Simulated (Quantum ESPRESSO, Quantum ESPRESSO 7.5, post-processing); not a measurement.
**1T-NiI2, 1 layer: vacuum convergence**

Wanted: the cheapest sound input for 1T-NiI2, 1 layer, from a series that sets result against time.

Method: plane-wave DFT, PBE, GBRV ultrasoft pseudopotentials, in Quantum ESPRESSO 7.5.

Most raw output is cut from this account.

### 1. Set-up

The cell holds 3 atoms: 2 I and 1 Ni. Its edges and angles: a = 3.970 Å, b = 3.970 Å, c = 26.403 Å, α = 90.0°, β = 90.0°, γ = 120.0°. It derives from NiI2. Vacuum lies along c.

### 2. Self-consistent run: 24 Å of vacuum

The first run is the reference of the series.

The input, c0.in:

```
&control
  prefix = 'c0'
  outdir = './out'
  pseudo_dir = './pseudo'
  calculation = 'scf'
  tprnfor = .true.
/
&system
  ibrav = 0
  nat = 3
  ntyp = 2
  ecutwfc = 40
  ecutrho = 200
  occupations = 'smearing'
  smearing = 'fd'
  degauss = 0.004
  nspin = 2
  starting_magnetization(2) = 0.33
/
&electrons
  conv_thr = 1e-07
  mixing_beta = 0.4
  electron_maxstep = 120
  mixing_mode = 'local-TF'
/
ATOMIC_SPECIES
  I   126.9045  i_pbe_v1.uspp.F.UPF
  Ni  58.6934  ni_pbe_v1.4.uspp.F.UPF
CELL_PARAMETERS angstrom
  3.97000000000000 0.00000000000000 0.00000000000000
  -1.98500000000000 3.43812085302422 0.00000000000000
  0.00000000000000 0.00000000000000 26.40342311436556
ATOMIC_POSITIONS crystal
  I   0.666666666667 0.333333333333 0.454486524267
  Ni  0.000000000000 0.000000000000 0.500000000000
  I   0.333333333333 0.666666666667 0.545513475733
K_POINTS automatic
  6 6 1 0 0 0
```

Launch:

```
$ OMP_NUM_THREADS=1 mpirun -n 4 pw.x -nk 2 -in c0.in > c0.out
```

It took 47 s on 4 MPI ranks of AMD EPYC 7R43, shared host; peak memory 0.81 GiB.

This step gave:

| Item | Value |
| --- | --- |
| free energy | -6456.5538 eV |
| energy at zero smearing | -6456.5497 eV |
| Fermi energy | -2.001 eV |
| magnetization | 1.96 μB |
| absolute magnetization | 2.05 μB |
| site moments | 0.2386, 1.119, 0.2386 μB |

The program's own clock; routines nest. Time by routine:

```csv
routine,wall time (s),calls
PWSCF,46,1
electrons,42.46,1
c_bands,17.75,16
cegterg,13.39,112
sum_band,10.89,16
h_psi,10.6,553
fftw,9.77,13730
vloc_psi,9.18,553
newd,6.86,17
mix_rho,4.94,16
ffts,3.05,1911
v_of_rho,2.41,17
init_run,2.24,1
fft,1.45,438
```

The run needed 16 iterations to bring the estimated error under 1e-07 Ry; the largest force on any atom, held or free, is 2.72 eV/Å, so this geometry is far from relaxed and its levels are not those of the real material. The cell keeps a moment of 2.0 μB.

### 3. Potential by pp.x

The vacuum level is read from the electrostatic potential (plot_num = 11), averaged over planes.

The input, c0.pot.in:

```
&inputpp
  prefix = 'c0'
  outdir = './out'
  filplot = 'c0.pot.dat'
  plot_num = 11
/
```

Launch:

```
$ OMP_NUM_THREADS=1 mpirun -n 4 pp.x -in c0.pot.in > c0.pot.out
```

Elapsed: 3 s, on 4 MPI ranks; peak memory 0.23 GiB; 10 s of CPU time.

This step gave:

```
potential in the middle of the vacuum, over the Fermi level : 4.811 eV
```

Electrostatic potential energy of an electron; zero at the Fermi level. Table of potential energy, planar mean by z:

```csv
z (Å),"potential energy, planar mean (eV)"
0.0,4.81
0.5,4.81
1.0,4.81
1.5,4.81
2.0,4.81
2.5,4.81
3.0,4.81
3.5,4.81
4.0,4.81
4.5,4.81
5.0,4.81
5.5,4.81
6.0,4.81
6.5,4.81
7.0,4.81
7.5,4.81
8.0,4.81
8.5,4.81
9.0,4.80
9.5,4.77
10.0,4.63
10.5,4.04
11.0,1.53
11.5,-7.55
12.0,-14.3
12.5,-10.7
13.0,-10.0
13.5,-9.48
14.0,-11.7
14.5,-13.9
15.0,-5.45
15.5,2.39
16.0,4.22
16.5,4.67
17.0,4.78
17.5,4.80
18.0,4.81
18.5,4.81
19.0,4.81
19.5,4.81
20.0,4.81
20.5,4.81
21.0,4.81
21.5,4.81
22.0,4.81
22.5,4.81
23.0,4.81
23.5,4.81
24.0,4.81
24.5,4.81
25.0,4.81
25.5,4.81
26.0,4.81
```

Inside the slab this potential holds the local part of the pseudopotentials, which can be repulsive at the nuclei; only its value in the vacuum has a meaning of its own.

### 4. SCF with pw.x: 18 Å of vacuum

c2.in, as its differences from the input of step 2:

```diff
@@ -1,3 +1,3 @@
 &control
-  prefix = 'c0'
+  prefix = 'c2'
   outdir = './out'
@@ -31,7 +31,7 @@
   -1.98500000000000 3.43812085302422 0.00000000000000
-  0.00000000000000 0.00000000000000 26.40342311436556
+  0.00000000000000 0.00000000000000 20.40342311436556
 ATOMIC_POSITIONS crystal
-  I   0.666666666667 0.333333333333 0.454486524267
+  I   0.666666666667 0.333333333333 0.441102453718
   Ni  0.000000000000 0.000000000000 0.500000000000
-  I   0.333333333333 0.666666666667 0.545513475733
+  I   0.333333333333 0.666666666667 0.558897546282
 K_POINTS automatic
```

Launch:

```
$ OMP_NUM_THREADS=1 mpirun -n 4 pw.x -nk 2 -in c2.in > c2.out
```

The job ended after 40 s (4 MPI ranks; peak memory 0.66 GiB; 2.6 min of CPU time).

This step gave:

```
energy at zero smearing : -6456.5496 eV
Fermi energy            : -1.173 eV
```

The program's own clock; routines nest. Time by routine:

```csv
routine,wall time (s),calls
PWSCF,38.96,1
electrons,35.75,1
c_bands,14.16,16
cegterg,12.29,112
h_psi,9.52,548
sum_band,9.39,16
fftw,8.85,13932
vloc_psi,8.23,548
newd,5.42,17
mix_rho,4.25,16
v_of_rho,2.74,17
ffts,2.63,1911
init_run,1.95,1
fft,1.78,438
```

### 5. Electrostatic potential

The input, c2.pot.in:

```
&inputpp
  prefix = 'c2'
  outdir = './out'
  filplot = 'c2.pot.dat'
  plot_num = 11
/
```

Launch:

```
$ OMP_NUM_THREADS=1 mpirun -n 4 pp.x -in c2.pot.in > c2.pot.out
```

Run time: 2.5 s. Hardware: 4 MPI ranks; peak memory 0.29 GiB.

This step gave:

* potential in the middle of the vacuum, over the Fermi level: 4.810 eV

Counted from each run's own zero (the Fermi level), the vacuum level differs from the first run's by -1 meV.

### 6. Self-consistent run: 14 Å of vacuum

c4.in, as its differences from the input of step 4:

```diff
@@ -1,3 +1,3 @@
 &control
-  prefix = 'c2'
+  prefix = 'c4'
   outdir = './out'
@@ -31,7 +31,7 @@
   -1.98500000000000 3.43812085302422 0.00000000000000
-  0.00000000000000 0.00000000000000 20.40342311436556
+  0.00000000000000 0.00000000000000 16.40342311436556
 ATOMIC_POSITIONS crystal
-  I   0.666666666667 0.333333333333 0.441102453718
+  I   0.666666666667 0.333333333333 0.426740196311
   Ni  0.000000000000 0.000000000000 0.500000000000
-  I   0.333333333333 0.666666666667 0.558897546282
+  I   0.333333333333 0.666666666667 0.573259803689
 K_POINTS automatic
```

Launch:

```
$ OMP_NUM_THREADS=1 mpirun -n 4 pw.x -nk 2 -in c4.in > c4.out
```

Run time: 23 s. Hardware: 4 MPI ranks; peak memory 0.54 GiB.

This step gave:

* free energy: -6456.5535 eV
* energy at zero smearing: -6456.5494 eV
* Fermi energy: -0.2865 eV

The program's own clock; routines nest. Time by routine:

```csv
routine,wall time (s),calls
PWSCF,22.36,1
electrons,20.22,1
c_bands,8.19,14
cegterg,6.54,98
sum_band,5.13,14
h_psi,5.02,484
fftw,4.45,12428
vloc_psi,4.31,484
newd,3.42,15
mix_rho,2.33,14
init_run,1.44,1
v_of_rho,1.38,15
ffts,1.37,1657
fft,0.93,388
```

### 7. Potential by pp.x

The input, c4.pot.in:

```
&inputpp
  prefix = 'c4'
  outdir = './out'
  filplot = 'c4.pot.dat'
  plot_num = 11
/
```

Launch:

```
$ OMP_NUM_THREADS=1 mpirun -n 4 pp.x -in c4.pot.in > c4.pot.out
```

Elapsed: 2.6 s, on 4 MPI ranks; peak memory 0.23 GiB; 8.8 s of CPU time.

Counted from each run's own zero (the Fermi level), the vacuum level differs from the first run's by -1 meV.

### 8. Self-consistent run: 12 Å of vacuum

c6.in, as its differences from the input of step 6:

```diff
@@ -1,3 +1,3 @@
 &control
-  prefix = 'c4'
+  prefix = 'c6'
   outdir = './out'
@@ -31,7 +31,7 @@
   -1.98500000000000 3.43812085302422 0.00000000000000
-  0.00000000000000 0.00000000000000 16.40342311436556
+  0.00000000000000 0.00000000000000 14.40342311436556
 ATOMIC_POSITIONS crystal
-  I   0.666666666667 0.333333333333 0.426740196311
+  I   0.666666666667 0.333333333333 0.416567641758
   Ni  0.000000000000 0.000000000000 0.500000000000
-  I   0.333333333333 0.666666666667 0.573259803689
+  I   0.333333333333 0.666666666667 0.583432358242
 K_POINTS automatic
```

Launch:

```
$ OMP_NUM_THREADS=1 mpirun -n 4 pw.x -nk 2 -in c6.in > c6.out
```

Wall time 25 s (4 MPI ranks); peak memory 0.51 GiB.

Read from the output:

```
free energy  : -6456.5536 eV
Fermi energy : 0.3419 eV
site moments : 0.2387, 1.119, 0.2387 μB
```

The program's own clock; routines nest. Time by routine:

```csv
routine,wall time (s),calls
PWSCF,24.47,1
electrons,22.04,1
c_bands,9.04,14
cegterg,8.12,98
h_psi,6.33,494
fftw,5.76,12466
sum_band,5.64,14
vloc_psi,5.48,494
newd,3.29,15
mix_rho,2.55,14
ffts,1.79,1655
v_of_rho,1.76,15
init_run,1.63,1
fft,0.96,388
```

### 9. Electrostatic potential

The input, c6.pot.in:

```
&inputpp
  prefix = 'c6'
  outdir = './out'
  filplot = 'c6.pot.dat'
  plot_num = 11
/
```

Launch:

```
$ OMP_NUM_THREADS=1 mpirun -n 4 pp.x -in c6.pot.in > c6.pot.out
```

Wall time 2.2 s (4 MPI ranks); peak memory 0.27 GiB; 7.2 s of CPU time.

Counted from each run's own zero (the Fermi level), the vacuum level differs from the first run's by -1 meV.

### 10. Ground state: 10 Å of vacuum

c8.in, as its differences from the input of step 8:

```diff
@@ -1,3 +1,3 @@
 &control
-  prefix = 'c6'
+  prefix = 'c8'
   outdir = './out'
@@ -31,7 +31,7 @@
   -1.98500000000000 3.43812085302422 0.00000000000000
-  0.00000000000000 0.00000000000000 14.40342311436556
+  0.00000000000000 0.00000000000000 12.40342311436556
 ATOMIC_POSITIONS crystal
-  I   0.666666666667 0.333333333333 0.416567641758
+  I   0.666666666667 0.333333333333 0.403114523620
   Ni  0.000000000000 0.000000000000 0.500000000000
-  I   0.333333333333 0.666666666667 0.583432358242
+  I   0.333333333333 0.666666666667 0.596885476380
 K_POINTS automatic
```

Launch:

```
$ OMP_NUM_THREADS=1 mpirun -n 4 pw.x -nk 2 -in c8.in > c8.out
```

Wall time 17 s (4 MPI ranks); peak memory 0.49 GiB.

This step gave:

- energy at zero smearing: -6456.5495 eV
- Fermi energy: 1.174 eV
- site moments: 0.2386, 1.119, 0.2386 μB

The program's own clock; routines nest. Time by routine:

```csv
routine,wall time (s),calls
PWSCF,16.02,1
electrons,13.78,1
c_bands,5.72,12
cegterg,4.77,84
h_psi,3.61,439
sum_band,3.49,12
fftw,3.19,10904
vloc_psi,3.08,439
newd,2.31,13
mix_rho,1.46,12
init_run,1.4,1
ffts,1.03,1403
v_of_rho,0.99,13
fft,0.69,338
```

### 11. Potential by pp.x

The input, c8.pot.in:

```
&inputpp
  prefix = 'c8'
  outdir = './out'
  filplot = 'c8.pot.dat'
  plot_num = 11
/
```

Launch:

```
$ OMP_NUM_THREADS=1 mpirun -n 4 pp.x -in c8.pot.in > c8.pot.out
```

It took 2.2 s on 4 MPI ranks; peak memory 0.23 GiB.

Numbers from this step:

| Quantity | Value |
| --- | --- |
| potential in the middle of the vacuum, over the Fermi level | 4.808 eV |

Counted from each run's own zero (the Fermi level), the vacuum level differs from the first run's by -3 meV.

### 12. Self-consistent run: 8 Å of vacuum

c10.in, as its differences from the input of step 10:

```diff
@@ -1,3 +1,3 @@
 &control
-  prefix = 'c8'
+  prefix = 'c10'
   outdir = './out'
@@ -31,7 +31,7 @@
   -1.98500000000000 3.43812085302422 0.00000000000000
-  0.00000000000000 0.00000000000000 12.40342311436556
+  0.00000000000000 0.00000000000000 10.40342311436556
 ATOMIC_POSITIONS crystal
-  I   0.666666666667 0.333333333333 0.403114523620
+  I   0.666666666667 0.333333333333 0.384488831804
   Ni  0.000000000000 0.000000000000 0.500000000000
-  I   0.333333333333 0.666666666667 0.596885476380
+  I   0.333333333333 0.666666666667 0.615511168196
 K_POINTS automatic
```

Launch:

```
$ OMP_NUM_THREADS=1 mpirun -n 4 pw.x -nk 2 -in c10.in > c10.out
```

Run time: 14 s. Hardware: 4 MPI ranks; peak memory 0.44 GiB; 55 s of CPU time.

Read from the output:

| Quantity | Value |
| --- | --- |
| free energy | -6456.5525 eV |
| energy at zero smearing | -6456.5483 eV |
| Fermi energy | 2.327 eV |

The program's own clock; routines nest. Time by routine:

```csv
routine,wall time (s),calls
PWSCF,13.07,1
electrons,11.19,1
c_bands,5.5,12
cegterg,4.34,84
h_psi,3.25,419
fftw,2.84,10834
vloc_psi,2.75,419
sum_band,2.62,12
init_run,1.38,1
newd,1.21,13
mix_rho,1.12,12
v_of_rho,0.93,13
ffts,0.82,1169
fft,0.63,338
```

### 13. Electrostatic potential

The input, c10.pot.in:

```
&inputpp
  prefix = 'c10'
  outdir = './out'
  filplot = 'c10.pot.dat'
  plot_num = 11
/
```

Launch:

```
$ OMP_NUM_THREADS=1 mpirun -n 4 pp.x -in c10.pot.in > c10.pot.out
```

The job ended after 2.2 s (4 MPI ranks; peak memory 0.32 GiB).

This step gave:

- potential in the middle of the vacuum, over the Fermi level: 4.798 eV

Counted from each run's own zero (the Fermi level), the vacuum level differs from the first run's by -13 meV.

### 14. The series side by side

All levels:

```csv
level,vacuum level over the Fermi level (eV),its change from the first (meV),energy from the first (meV an atom),SCF iterations,wall time (s),peak memory (GiB),CPU time (s)
24 Å of vacuum,4.811,0,0,16,47.05,0.81,186.4
18 Å of vacuum,4.81,-0.9147,0.01587,16,40.01,0.66,158.3
14 Å of vacuum,4.81,-0.8222,0.09256,14,23.39,0.54,91.86
12 Å of vacuum,4.81,-1.247,0.09265,14,25.43,0.51,100.2
10 Å of vacuum,4.808,-3.11,0.07792,12,17.07,0.49,66.49
8 Å of vacuum,4.798,-12.95,0.4507,12,14.12,0.44,54.79
```

### 15. Results

```
vacuum level over the Fermi level, 24 Å of vacuum                                                                  : 4.811 eV
cheapest step of the main series that, with all steps before it, keeps the vacuum level within 20 meV of the first : 8 Å of vacuum: -13 meV, 55 s of CPU time against 3.1 min
setting with the largest shift of the level                                                                        : 8 Å of vacuum: -13 meV
```

The cheapest step of the main series that, with all steps before it, keeps the vacuum level within 20 meV of the first is 8 Å of vacuum: -13 meV, 55 s of CPU time against 3.1 min. Over the series the energy moves by up to 0.451 meV an atom and the vacuum level by up to 13 meV. The level is read in the middle of the vacuum, where a short gap still holds the tails of both faces. The times come from a shared host and are rough. Peak memory is sampled during the run and can miss the peak. The geometry is as built, not relaxed.

[Logs are printed without paths, hosts, clocks, repeated set-up lines and the standing remarks that a program may print on its own settings, such as how far it seeks lower states.]

[Hosts, paths, dates, database ids (printed as entryN), source tags and the programs' standing remarks are cut or masked in the printed files.]

[Maps of the electrostatic potential energy from the unnamed code leave out the sawtooth potential of an applied field or a dipole correction, so their vacuum need not be flat; planar profiles and work functions include it.]
